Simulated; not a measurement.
# What other settings do to the phonons of In3P (model cell, started as BiF3 type), part 2 of 2

Aim: a phonon run on In3P (model cell, started as BiF3 type) at the usual settings, then tests of other inputs against it.

DFT PBE, scalar-relativistic, plane waves, PAW.

So far. Step 2 (Linear response at the zone centre): Before it was imposed, the acoustic sum rule was missed by 2.6e-5 eV/Å². Small misses are needed for a sound result but don't prove that mesh and cutoff are converged. The lowest optical mode is real, 16.1 cm⁻¹.

The structure was built from a prototype and need not be the compound's stable phase.

**5. Test: Gaussian smearing 0.3 eV**

The change under test: Gaussian smearing 0.3 eV. Smearing changes how the states near the Fermi level or the gap screen a displacement. Against the base run the input also has a 2×2×2 q mesh.

The input, input.yaml:

```yaml
crystal:
  lattice:
    - [0.0, 3.661891282, 3.661891282]
    - [3.661891282, 0.0, 3.661891282]
    - [3.661891282, 3.661891282, 0.0]
  atoms:
    - { symbol: P, position: [0.0, 0.0, 0.0] }
    - { symbol: In, position: [0.25, 0.25, 0.25] }
    - { symbol: In, position: [0.75, 0.75, 0.75] }
    - { symbol: In, position: [0.5, 0.5, 0.5] }
kpoints:
  mp_grid: { grid: [12, 12, 12] }
hamiltonian:
  xc: pbe
scf:
  occupations: { method: gaussian, width: 0.3 }
output:
  eigenvalues: true
phonons:
  method: dfpt
  qmesh: [2, 2, 2]
  temperatures: { t_max: 1000, t_step: 50 }
  qpath:
    path:
      - [[0.0, 0.0, 0.0], [0.5, 0.0, 0.5], [0.625, 0.25, 0.625]]
      - [[0.375, 0.375, 0.75], [0.0, 0.0, 0.0], [0.5, 0.5, 0.5], [0.5, 0.25, 0.75], [0.5, 0.0, 0.5]]
    npoints: 10
```

Run with:

```console
> dft run input.yaml --threads 4 --pin off --max-ram 7168MiB --backend cpu --events-out ev --progress --plain --runs-dir out
```

Numbers of over 12 decimals in the logs are rounded to 6 here.

The program printed:

```text
[...]
Crystal: 4 atoms, lattice volume = 98.208 Å³
Basis set: ecut = 420 eV, 1917 PW (Γ), exchange–correlation on 72×72×72 points (8 copies of the dense FFT grid, shifted against one another)
Bands: 27, of which v1, the nominal top of the filled ones, is band 22 counted from 1 (21 counted from 0)
Symmetry: 48 space group operations
k-points: 72 of 1728
[...]
SCF iter   1: F=—  HF=-17548.345371 eV  |F-HF|=—  |Δ(HF+E_count)|=         —  Δρ=1.35e-3  dr2=3.58e-3  ethr=1.77e-3  ⟨swp⟩=8.7  Hψ=20261  notcnv=0
[...]
SCF iter   9: F=-17548.341352 eV  HF=-17548.341352 eV  |F-HF|=3.64e-12  |Δ(HF+E_count)|=  5.46e-11  Δρ=2.37e-8  dr2=5.52e-13  ethr=1.00e-12  ⟨swp⟩=11.6  Hψ=13537  notcnv=0
SCF 1 converged in 9 iterations: F = -17548.341352 eV  dr2 = 5.52e-13
[...]
SCF iter   7: F=-17548.341352 eV  HF=-17548.341352 eV  |F-HF|=7.28e-12  |Δ(HF+E_count)|=  1.09e-11  Δρ=9.99e-8  dr2=4.72e-12  ethr=1.00e-12  ⟨swp⟩=4.2  Hψ=5669  notcnv=0
SCF 2 converged in 7 iterations: F = -17548.341352 eV  dr2 = 4.72e-12
[...]
NSCF: frozen V_eff on 72 k-points
WARN: eigensolver did not converge in 4 slots of this pass, the one above among them; of largest residual over every band (k=23): 1 band(s) unlocked (lowest unlocked band 31, counted from 0; max residual 2.61e-5 eV among the unlocked bands, 2.61e-5 eV over every band); of lowest unlocked band (k=6): band 31
[...]
DFPT response loops at q = (0, 0, 0) (fractional): preconditioner auto → Kerker (q_TF=auto, 2.387 Å⁻¹) (partly filled bands, converged f_vac=0.000); β = 1.00, the filter's whole step (`scf.mixing.beta` (0.50) is not read by the response loops under this deck's `scf.mixing.preconditioner`; to damp them name `kerker` or `kerker_dos`, under which they read `scf.mixing.beta`, and type it under 1.00, their step now; both keys bind the ground state too); Broyden in place of MSR1
[...]
SCF converged after 9 iterations
Free energy (F): -17548.341352 eV
[...]
Internal energy: -17548.230494 eV  (E = F + TS)
E sigma→0 (E₀):  -17548.285923 eV
Entropy (-TS):   -0.110858 eV (-27.715 meV/atom)
Fermi energy:    9.568154 eV
[...]
--- Band table (eV; the first three rows and the last of 72) ---
  k-point 0: bands = [... 18 lower, 7.7452, 7.7452, 7.7452, 9.5956, 9.5956, 9.5956, 10.0929, 10.6319, ... 6 higher]
  k-point 1: bands = [... 18 lower, 7.6807, 7.6807, 7.8363, 9.2905, 9.6407, 9.6407, 10.2378, 10.6163, ... 6 higher]
  k-point 2: bands = [... 18 lower, 7.5410, 7.5410, 8.1483, 8.5746, 9.5719, 9.5719, 10.7988, 10.7988, ... 6 higher]
  k-point 71: bands = [... 18 lower, 3.4859, 8.1065, 8.3034, 9.0387, 9.0387, 12.0501, 12.0501, 14.5872, ... 6 higher]
--- Phonons (Γ-DFPT): 3 representative perturbations + reference (Σ response iterations 9) ---
  ASR residual: 1.002e-5 → 0.000e0 eV/Å²; symmetrization residual: 3.569e-6 eV/Å²
  ASR residual per site (eV/Å²): 2.55e-6 9.46e-6 9.46e-6 1.00e-5
[...]
--- Phonons (arbitrary-q DFPT): 3 irreducible q on the 2×2×2 mesh ---
  q = [0.0000, 0.0000, 0.0000] (star 1, of the zone-centre solve; hermiticity 3.18e-6, symmetrization 1.09e-11): -0.00 0.00 0.00 23.52 23.52 23.52 69.95 69.95 69.95 91.29 91.29 91.29
  q = [0.0000, 0.0000, -0.5000] (star 4, 3 solved perturbations on 476 of 1728 k-point pairs; hermiticity 3.81e-6, symmetrization 3.80e-6): -169.66 -96.10 -96.10 -15.41 -15.41 26.37 59.25 59.25 62.88 98.12 98.65 98.65
  q = [0.0000, -0.5000, -0.5000] (star 3, 6 solved perturbations in 1329 linear systems a pass and spin channel, the states on 280 of 1728 k-point pairs; hermiticity 3.50e-6, symmetrization 8.07e-9): -153.81 -116.59 -116.59 -17.77 -17.77 43.12 48.61 48.61 74.50 80.18 113.25 113.25
  sum rule: each row above includes the acoustic sum rule's correction from the zone centre's row sums; it moved no ω² by more than (0.15 cm⁻¹)²
  mesh force constants: q→R imaginary residual 2.89e-17; ASR residual 1.002e-5 → 0.000e0 eV/Å²; symmetrization residual 1.332e-15 eV/Å²
  interpolated dispersion: 62 rows × 12 modes
  density of states and harmonic sums: on the 16×16×16 q-mesh, interpolated from the force constants of a 2×2×2 supercell (no non-analytic term)
  largest difference from the sums on the solved wave vectors: F 4.63e-2 eV, S 6.17e-5 and C_V 1.54e-5 eV/K
  zero-point energy: 0.031712 eV/cell   skipped modes (ω ≤ 0): 707, of them read as no rigid motion or as one in doubt: 704 (4.928e0 modes/cell left out, lowest -169.66 cm⁻¹)   left out of the sums: 4.11e-1 of the cell's modes: C_V's classical limit lies that fraction below 3 k_B per atom; for a crystal, a wire or a layer, F and S can be off by more, and a phonons.interpolated_qmesh denser along its periods is the remedy for the sampling
```

Wall time 3.8 min (4 threads of Arm Neoverse V2, shared host); peak memory 3.5 GiB.

Numbers from this step:

- sum-rule residual before enforcement: 1.00e-5 eV/Å²
- lowest frequency on the path: -169.7 cm⁻¹
- highest frequency on the path or at a solved wavevector: 113.3 cm⁻¹
- highest optical mode at the zone centre (no LO-TO term): 91.29 cm⁻¹
- lowest optical zone-centre mode: 23.52 cm⁻¹
- lowest mode on the q mesh (acoustic modes at Γ apart): -169.7 cm⁻¹

Frequencies (cm⁻¹) solved at each irreducible wavevector; negative means imaginary. Frequencies by wavevector, by row:

| q in reciprocal lattice units | star | mode 1 | mode 2 | mode 3 | mode 4 | mode 10 | mode 11 | mode 12 |
| --- | --- | --- | --- | --- | --- | --- | --- | --- |
| 0 0 0 | 1 | 0 | 0 | 0 | 23.5 | 91.3 | 91.3 | 91.3 |
| 0 0 -0.5 | 4 | -169.7 | -96.1 | -96.1 | -15.4 | 98.1 | 98.7 | 98.7 |
| 0 -0.5 -0.5 | 3 | -153.8 | -116.6 | -116.6 | -17.8 | 80.2 | 113.2 | 113.2 |

Patterns of degenerate modes are one choice out of their space. Modes at Γ, with each element's share of the kinetic energy:

| mode | frequency (cm⁻¹) | symmetry | P % | In % |
| --- | --- | --- | --- | --- |
| 1 | 0.0 | acoustic | 8 | 92 |
| 2 | 0.0 | acoustic | 8 | 92 |
| 3 | 0.0 | acoustic | 8 | 92 |
| 4 | 23.5 | T1u | 91 | 9 |
| 5 | 23.5 | T1u | 91 | 9 |
| 6 | 23.5 | T1u | 91 | 9 |
| 7 | 70.0 | T2g | 0 | 100 |
| 8 | 70.0 | T2g | 0 | 100 |
| 9 | 70.0 | T2g | 0 | 100 |
| 10 | 91.3 | T1u | 1 | 99 |
| 11 | 91.3 | T1u | 1 | 99 |
| 12 | 91.3 | T1u | 1 | 99 |

Displacements in mode 4 (23.5 cm⁻¹), the largest set to 1:
```
P1   0.00 -0.03  1.00
In2  0.00  0.00 -0.07
In3  0.00  0.00 -0.07
In4  0.00  0.00 -0.13
```

Displacements in mode 11 (91.3 cm⁻¹), the largest set to 1:
```
P1   0.00  0.00  0.23
In2  0.00  0.00 -0.53
In3  0.00  0.00 -0.53
In4  0.00 -0.01  1.00
```

With Gaussian smearing 0.3 eV the modes at Γ move by up to 7.5 cm⁻¹.

**6. Summary of results**

| Property | Result |
| --- | --- |
| highest optical mode at the zone centre (no LO-TO term), base | 90.9 cm⁻¹ |
| lowest optical zone-centre mode, base | 16.1 cm⁻¹ |
| highest optical mode at the zone centre (no LO-TO term), Gaussian smearing 0.3 eV | 91.3 cm⁻¹ |
| lowest optical zone-centre mode, Gaussian smearing 0.3 eV | 23.5 cm⁻¹ |

**Reading.** With another q mesh the run ended with an error: a q mesh that the k mesh doesn't hold. With symmetry off the run was stopped at its time limit after 266 s, which says nothing on the setting. With Gaussian smearing 0.3 eV the modes at Γ move by up to 7.5 cm⁻¹. With no gap, or one that is small against the smearing, the frequencies hang on the k mesh and the smearing, most of all near Kohn anomalies. The starting cell was built on a prototype and not taken from a measurement, so the phase need not exist. These are harmonic frequencies at zero temperature: anharmonic shifts, linewidths and thermal expansion are left out.

[Logs are printed without paths, hosts, clocks, repeated set-up lines and the standing remarks that a program may print on its own settings, such as how far it seeks lower states.]

[Hosts, paths, dates, database ids (printed as entryN), source tags and the programs' standing remarks are cut or masked in the printed files.]
